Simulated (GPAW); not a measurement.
Records of electronic-structure calculations.

```
Near-edge structure at the Zn K edge of zinc-blende (ZnS)₁₋ₓ(ZnSe)ₓ at x = 0.875
1.0
     0.00000    5.63575    5.63575
     5.63575    0.00000    5.63575
     5.63575    5.63575    0.00000
Zn Se S
8 7 1
Direct
  0.99991 0.99878 0.99947
  0.99910 0.99874 0.50036
  0.00200 0.50000 0.00016
  0.98664 0.50276 0.50425
  0.49933 0.00056 0.00057
  0.50292 0.99000 0.50345
  0.50603 0.50402 0.98849
  0.50145 0.50367 0.50264
  0.12430 0.12479 0.12508
  0.12472 0.12456 0.62412
  0.12715 0.62381 0.12583
  0.12355 0.62368 0.62516
  0.62478 0.12567 0.12547
  0.62381 0.12543 0.62515
  0.62622 0.62540 0.12452
  0.62324 0.62535 0.62450
# method: X-ray absorption from dipole matrix elements to empty bands, plane-wave PAW LDA (and 2 further levels or steps)
# program: GPAW 26.7.0
# settings of one run: absorber element Zn, edge K, core hole XCH, cutoff 400 eV, 3×3×3 k-mesh, smearing width 0.04 eV, charge keyword -1 e, hole distance 7.97 Å, k mesh spectrum 4×4×4, empty bands 183, core width tabulated 1.67 eV
# cost: 6 runs, 20 min in all on 4 MPI ranks of Arm Neoverse V2, shared host (the runs of this entry)
# absorber and edge: Zn K, atom 1 of the ground-state input (counted from 1)
# surroundings: 4 Se at 2.44 Å (tetrahedral)
# highest intensity below 24 eV: 5.0 eV above the zero, height 2.08
# photon energy of the zero, with the added terms: 9642.3 eV (raw 9673.1 eV; LDA puts this hole about 19 eV below PBE, itself good to a few eV)
```

[Logs are printed without paths, hosts, clocks, repeated set-up lines and the standing remarks that a program may print on its own settings, such as how far it seeks lower states.]

[Hosts, paths, dates, database ids (printed as entryN), source tags and the programs' standing remarks are cut or masked in the printed files.]

[Lists of maxima count a maximum above −3 eV only where it reaches 4 % of the highest in the window and stands out from its surroundings by 2 % of it (1.5 % where it reaches 55 %); shoulders and weaker maxima are passed over, and of the rest the first, up to two pre-edge ones and the few strongest are named.]
